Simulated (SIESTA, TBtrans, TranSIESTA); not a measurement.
# Green-function transport: Au(111) with the stacking steps - -, part 2 of 2

Aim: how much does the transmission of Au(111) with the stacking steps - - hang on the level of theory, and what does each level cost? The current runs along the third cell vector; the first and last atoms are layers of the leads.

SIESTA 5.4.2, TranSIESTA 5.4.2 and TBtrans 5.4.2; PBE, numerical atomic orbitals (DZP), PseudoDojo norm-conserving files converted to PSML; other levels are named step by step (the session's first sound run).

So far, transmission at the Fermi level: 0.795 in steps 4, 6 and 8.

## Step 10: T(E) at 0 V, case basis DZ

This step: PBE, numerical atomic orbitals (DZ), PseudoDojo norm-conserving files converted to PSML; open system by non-equilibrium Green functions (TBtrans 5.4.2).

File TBT.fdf:

```
TS.Voltage 0 eV
%block TBT.k
  18 0 0 0.0
  0 18 0 0.0
  0 0 1 0.0
%endblock TBT.k
%block TBT.Contour.line
  from -1.02 eV to 1.02 eV
  delta 0.04 eV
  method mid-rule
%endblock TBT.Contour.line
TBT.T.Bulk true
TBT.DOS.Gf true
TBT.T.Eig 0
TBT.Elecs.Eta 0.0001 eV
%include DEV.fdf
```

The run is started by

```sh
> OMP_NUM_THREADS=1 mpirun -n 4 tbtrans TBT.fdf > dz.tbt0.out
```

It took 34 s on 4 MPI ranks of Arm Neoverse V1, shared host; peak memory 0.19 GiB.

One spin. Table of transmission by energy, zero at the Fermi level:

energy (eV), transmission and a bar from the least value:
```
   -1.000      0.651 
   -0.920      0.651 
   -0.880      0.651 
   -0.800      0.651 
   -0.720      0.651 
   -0.640      0.678 ###
   -0.600      0.705 ######
   -0.520      0.740 ##########
   -0.440      0.743 ###########
   -0.360      0.745 ###########
   -0.320      0.767 #############
   -0.240      0.780 ###############
   -0.160      0.780 ###############
   -0.120      0.780 ###############
   -0.040      0.781 ###############
    0.000      0.781 ###############
    0.040      0.781 ###############
    0.120      0.786 ################
    0.160      0.793 ################
    0.240      0.847 #######################
    0.320      0.870 #########################
    0.360      0.871 #########################
    0.440      0.872 ##########################
    0.520      0.889 ############################
    0.600      0.908 ##############################
    0.640      0.909 ##############################
    0.720      0.910 ##############################
    0.800      0.910 ##############################
    0.880      0.910 ##############################
    0.920      0.910 ##############################
    1.000      0.910 ##############################
```

The conductance is 0.781 G0, 1.8 % under that of the case PBE, DZP. Per area that is a resistance of 0.00124 Ω µm².

## Step 11: The junction at zero bias, case energy shift 0.02 Ry

This step: PBE, numerical atomic orbitals (DZP), PseudoDojo norm-conserving files converted to PSML; open system by non-equilibrium Green functions (TranSIESTA 5.4.2).

Changed here: energy shift 0.02 Ry. The energy shift sets how far the orbitals reach: a smaller one gives longer tails, which matter for tunnelling. The electrode was run again at this level first.

File DEV.fdf:

```
SystemLabel DEV
NumberOfAtoms 16
NumberOfSpecies 1
%block ChemicalSpeciesLabel
  1 79 Au
%endblock ChemicalSpeciesLabel
LatticeConstant 1.0 Ang
%block LatticeVectors
  2.948635 0.000000 0.000000
  1.474318 2.553593 0.000000
  0.000000 0.000000 38.520810
%endblock LatticeVectors
AtomicCoordinatesFormat Ang
%block AtomicCoordinatesAndAtomicSpecies
  0.000000 0.000000 1.203775 1
  1.474318 0.851198 3.611326 1
  2.948635 1.702395 6.018877 1
  0.000000 0.000000 8.426427 1
  1.474318 0.851198 10.833978 1
  2.948635 1.702395 13.241528 1
  1.474318 0.851198 15.649079 1
  0.000000 0.000000 18.056630 1
  1.474318 0.851198 20.464180 1
  2.948635 1.702395 22.871731 1
  0.000000 0.000000 25.279282 1
  1.474318 0.851198 27.686832 1
  2.948635 1.702395 30.094383 1
  0.000000 0.000000 32.501933 1
  1.474318 0.851198 34.909484 1
  2.948635 1.702395 37.317035 1
%endblock AtomicCoordinatesAndAtomicSpecies
XC.Functional GGA
XC.Authors PBE
PAO.BasisSize DZP
PAO.EnergyShift 0.02 Ry
PAO.SplitNorm 0.15
Mesh.Cutoff 300 Ry
ElectronicTemperature 300 K
Spin non-polarized
MaxSCFIterations 200
SCF.MustConverge true
SCF.DM.Tolerance 0.002
SCF.H.Tolerance 0.03 eV
TS.SCF.DM.Tolerance 0.0001
TS.SCF.H.Tolerance 2.205e-04 Ry
SCF.Mixer.Method Pulay
SCF.Mixer.Weight 0.05
SCF.Mixer.History 10
WriteMullikenPop 1
%block kgrid.MonkhorstPack
  10 0 0 0.0
  0 10 0 0.0
  0 0 2 0.0
%endblock kgrid.MonkhorstPack
%block TS.Elecs
  Left
  Right
%endblock TS.Elecs
%block TS.Elec.Left
  HS ELEC.TSHS
  DM-init bulk
  chemical-potential Left
  semi-inf-direction -A3
  electrode-position 1
  bulk true
  Eta 0.0001 eV
  Out-of-core true
  tbt.Out-of-core false
%endblock TS.Elec.Left
%block TS.Elec.Right
  HS ELEC.TSHS
  DM-init bulk
  chemical-potential Right
  semi-inf-direction +A3
  electrode-position end -1
  bulk true
  Eta 0.0001 eV
  Out-of-core true
  tbt.Out-of-core false
%endblock TS.Elec.Right
%block TS.ChemPots
  Left
  Right
%endblock TS.ChemPots
%block TS.ChemPot.Left
  mu V/2
  contour.eq
    begin
      C-Left
      T-Left
    end
%endblock TS.ChemPot.Left
%block TS.Contour.C-Left
  part circle
  from -130.0 eV + V/2 to -10 kT + V/2
  points 40
  method g-legendre
%endblock TS.Contour.C-Left
%block TS.Contour.T-Left
  part tail
  from prev to inf
  points 10
  method g-fermi
%endblock TS.Contour.T-Left
%block TS.ChemPot.Right
  mu -V/2
  contour.eq
    begin
      C-Right
      T-Right
    end
%endblock TS.ChemPot.Right
%block TS.Contour.C-Right
  part circle
  from -130.0 eV - V/2 to -10 kT - V/2
  points 40
  method g-legendre
%endblock TS.Contour.C-Right
%block TS.Contour.T-Right
  part tail
  from prev to inf
  points 10
  method g-fermi
%endblock TS.Contour.T-Right
TS.Elecs.Neglect.Principal true
TS.Contours.Eq.Pole 2.5 eV
%block TS.Contours.nEq
  neq
%endblock TS.Contours.nEq
%block TS.Contour.nEq.neq
  part line
  from -|V|/2 - 5 kT to |V|/2 + 5 kT
  delta 0.02 eV
  method mid-rule
%endblock TS.Contour.nEq.neq
Diag.ParallelOverK true
SaveElectrostaticPotential true
DM.UseSaveDM true
SolutionMethod transiesta
TS.Voltage 0 eV
TS.SCF.dQ.Converge false
TS.Contours.nEq.Eta 0.005 eV
```

The run is started by

```sh
> OMP_NUM_THREADS=1 mpirun -n 4 siesta DEV.fdf > short.scf0.out
```

Wall time 2.2 min (4 MPI ranks); peak memory 0.81 GiB.

The open region is not held to a fixed charge; it ends 0.0017 electron over neutrality, which is small.

## Step 12: T(E) at 0 V, case energy shift 0.02 Ry

This step: PBE, numerical atomic orbitals (DZP), PseudoDojo norm-conserving files converted to PSML; open system by non-equilibrium Green functions (TBtrans 5.4.2).

TBT.fdf is that of step 10.

The run is started by

```sh
> OMP_NUM_THREADS=1 mpirun -n 4 tbtrans TBT.fdf > short.tbt0.out
```

The job ended after 49 s (4 MPI ranks; peak memory 0.2 GiB).

One spin. Table of transmission by energy, zero at the Fermi level:

energy (eV), transmission and a bar from the least value:
```
   -1.000      0.656 #
   -0.920      0.657 #
   -0.880      0.656 #
   -0.800      0.652 
   -0.720      0.656 #
   -0.640      0.662 #
   -0.600      0.664 ##
   -0.520      0.667 ##
   -0.440      0.671 ###
   -0.360      0.676 ###
   -0.320      0.685 #####
   -0.240      0.762 ###############
   -0.160      0.774 #################
   -0.120      0.783 ##################
   -0.040      0.794 ####################
    0.000      0.798 ####################
    0.040      0.801 ####################
    0.080      0.802 #####################
    0.120      0.802 #####################
    0.160      0.800 ####################
    0.240      0.795 ####################
    0.320      0.788 ###################
    0.360      0.786 ##################
    0.440      0.766 ################
    0.520      0.770 ################
    0.600      0.827 ########################
    0.640      0.835 #########################
    0.720      0.855 ############################
    0.800      0.867 ##############################
    0.880      0.869 ##############################
    0.920      0.869 ##############################
    1.000      0.870 ##############################
```

The conductance is 0.797 G0, within 0.5 % of that of the case PBE, DZP. Per area that is a resistance of 0.00122 Ω µm².

## Step 13: The ladder of levels

This step: transmission of one junction over levels of basis, functional and code, with cost (SIESTA post-processed).

The levels are set side by side. They share one geometry, unless a row names other leads, so they differ by the settings that each row names.

Times from shared hosts. Ladder, by row:

| level | program | T at E_F, sum over listed spins | conductance (G0) | r.m.s. of T(E) from the first row | core-minutes, all zero-bias steps |
| --- | --- | --- | --- | --- | --- |
| PBE, DZP | TBtrans | 0.7955 | 0.795 | 0 | 12.58 |
| basis TZP, energy shift 0.002 Ry | TBtrans | 0.7952 | 0.7948 | 0.004286 | 33.15 |
| basis TZP | TBtrans | 0.7955 | 0.795 | 0.002118 | 25 |
| basis DZ | TBtrans | 0.7805 | 0.7807 | 0.05306 | 7.48 |
| energy shift 0.02 Ry | TBtrans | 0.7978 | 0.7969 | 0.005642 | 12.66 |

1e-10 stands for smaller values and for energies where a level's lead has no channel. Transmission against energy, zero at the Fermi level:

| energy (eV) | PBE, DZP | basis TZP, energy shift 0.002 Ry | basis TZP | basis DZ | energy shift 0.02 Ry |
| --- | --- | --- | --- | --- | --- |
| -1.000 | 0.656 | 0.656 | 0.656 | 0.651 | 0.656 |
| -0.920 | 0.657 | 0.657 | 0.657 | 0.651 | 0.657 |
| -0.800 | 0.653 | 0.652 | 0.652 | 0.651 | 0.652 |
| -0.680 | 0.662 | 0.663 | 0.662 | 0.655 | 0.658 |
| -0.600 | 0.663 | 0.666 | 0.663 | 0.705 | 0.664 |
| -0.520 | 0.664 | 0.664 | 0.664 | 0.740 | 0.667 |
| -0.400 | 0.671 | 0.669 | 0.670 | 0.744 | 0.672 |
| -0.280 | 0.746 | 0.745 | 0.739 | 0.778 | 0.733 |
| -0.200 | 0.780 | 0.781 | 0.779 | 0.780 | 0.761 |
| -0.120 | 0.781 | 0.781 | 0.781 | 0.780 | 0.783 |
| 0.000 | 0.795 | 0.795 | 0.795 | 0.781 | 0.798 |
| 0.120 | 0.802 | 0.803 | 0.803 | 0.786 | 0.802 |
| 0.200 | 0.801 | 0.802 | 0.801 | 0.805 | 0.798 |
| 0.280 | 0.796 | 0.798 | 0.797 | 0.866 | 0.792 |
| 0.400 | 0.789 | 0.792 | 0.789 | 0.872 | 0.783 |
| 0.520 | 0.772 | 0.774 | 0.772 | 0.889 | 0.770 |
| 0.600 | 0.828 | 0.829 | 0.830 | 0.908 | 0.827 |
| 0.680 | 0.844 | 0.843 | 0.842 | 0.909 | 0.839 |
| 0.800 | 0.867 | 0.868 | 0.868 | 0.910 | 0.867 |
| 0.920 | 0.870 | 0.871 | 0.871 | 0.910 | 0.869 |
| 1.000 | 0.871 | 0.872 | 0.872 | 0.910 | 0.870 |

## Step 14: The junction at zero bias: basis = "SZ"

This step: PBE, numerical atomic orbitals (SZ), PseudoDojo norm-conserving files converted to PSML; open system by non-equilibrium Green functions (TranSIESTA 5.4.2).

Changed here: basis SZ. A smaller basis is cheaper as a rule and a larger one more complete; the conductance shows what that is worth. The electrode was run again at this level first.

DEV.fdf: that of step 11 with these lines changed.

```diff
@@ -33,4 +33,4 @@
 XC.Authors PBE
-PAO.BasisSize DZP
-PAO.EnergyShift 0.02 Ry
+PAO.BasisSize SZ
+PAO.EnergyShift 0.01 Ry
 PAO.SplitNorm 0.15
```

The run is started by

```sh
> OMP_NUM_THREADS=1 mpirun -n 4 siesta DEV.fdf > dzp.v0.scf0.out
```

It took 22 s on 4 MPI ranks; peak memory 0.71 GiB.

The open region is not held to a fixed charge; it ends 0.0022 electron under neutrality, which is small.

## Step 15: T(E) at 0 V: basis = "SZ"

This step: PBE, numerical atomic orbitals (SZ), PseudoDojo norm-conserving files converted to PSML; open system by non-equilibrium Green functions (TBtrans 5.4.2).

TBT.fdf is that of step 12.

The run is started by

```sh
> OMP_NUM_THREADS=1 mpirun -n 4 tbtrans TBT.fdf > dzp.v0.tbt0.out
```

Run time: 11 s. Hardware: 4 MPI ranks; peak memory 0.21 GiB.

One spin. The transmission by energy, zero at the Fermi level:

energy (eV), transmission and a bar from the least value:
```
   -1.000      0.725 
   -0.960      0.738 ##
   -0.880      0.743 ###
   -0.840      0.743 ###
   -0.800      0.744 ###
   -0.720      0.744 ###
   -0.680      0.778 ########
   -0.640      0.780 #########
   -0.560      0.781 #########
   -0.520      0.781 #########
   -0.440      0.781 #########
   -0.400      0.781 #########
   -0.360      0.781 #########
   -0.280      0.781 #########
   -0.240      0.781 #########
   -0.200      0.781 #########
   -0.120      0.799 ############
   -0.080      0.799 ############
   -0.040      0.799 ############
    0.000      0.834 #################
    0.040      0.835 #################
    0.080      0.836 #################
    0.120      0.872 #######################
    0.200      0.873 #######################
    0.240      0.873 #######################
    0.280      0.873 #######################
    0.360      0.873 #######################
    0.400      0.873 #######################
    0.440      0.873 #######################
    0.520      0.907 #############################
    0.560      0.908 #############################
    0.640      0.908 #############################
    0.680      0.908 #############################
    0.720      0.908 #############################
    0.800      0.908 #############################
    0.840      0.908 #############################
    0.880      0.908 #############################
    0.960      0.908 #############################
    1.000      0.917 ##############################
```

The conductance is 0.824 G0, 3.7 % over that of the case PBE, DZP. Per area that is a resistance of 0.00118 Ω µm².

## Step 16: What came out

```
conductance, PBE, DZP                         : 0.795 G₀
conductance, basis TZP, energy shift 0.002 Ry : 0.795 G₀
conductance, basis TZP                        : 0.795 G₀
conductance, basis DZ                         : 0.781 G₀
conductance, energy shift 0.02 Ry             : 0.797 G₀
conductance, basis SZ                         : 0.824 G₀
```

The conductance is 0.795 G0 by PBE, DZP and spans 0.781 (basis DZ) to 0.797 G0 (energy shift 0.02 Ry) over the 5 levels of the ladder counted here; side tests aren't counted. So the choice moves it by 2.1 %; the share of each level's own lead channels that is reflected runs from 0.23 to 1.3 %. In the case PBE, DZP the junction passes 99 % of what the lead's channels allow, close to ballistic. Among rungs that give a conductance the cost spans 7.5 to 33 core-minutes on shared hosts, where costs within about 30 % count as alike and the number of cycles enters too; among the ladder's rungs the cheapest within 10 % of the conductance by PBE, DZP is basis DZ, a match at the Fermi level that need not hold over the whole curve. The geometry stands as built, unrelaxed. The transverse mesh and the energy step were not refined, so the conductance is not shown to be converged. TranSIESTA warns that the electrodes have fewer than the 20 k-points along the current that it recommends. Spin-orbit coupling is left out. Of the session's 19 records, 5 are not shown: repeated electrode runs and relaxations, cycles of the same form as earlier ones, some side tests of settings, or summaries that rest on unsound runs.

[Logs are printed without paths, hosts, clocks, repeated set-up lines and the standing remarks that a program may print on its own settings, such as how far it seeks lower states.]

[Hosts, paths, dates, database ids (printed as entryN), source tags and the programs' standing remarks are cut or masked in the printed files.]
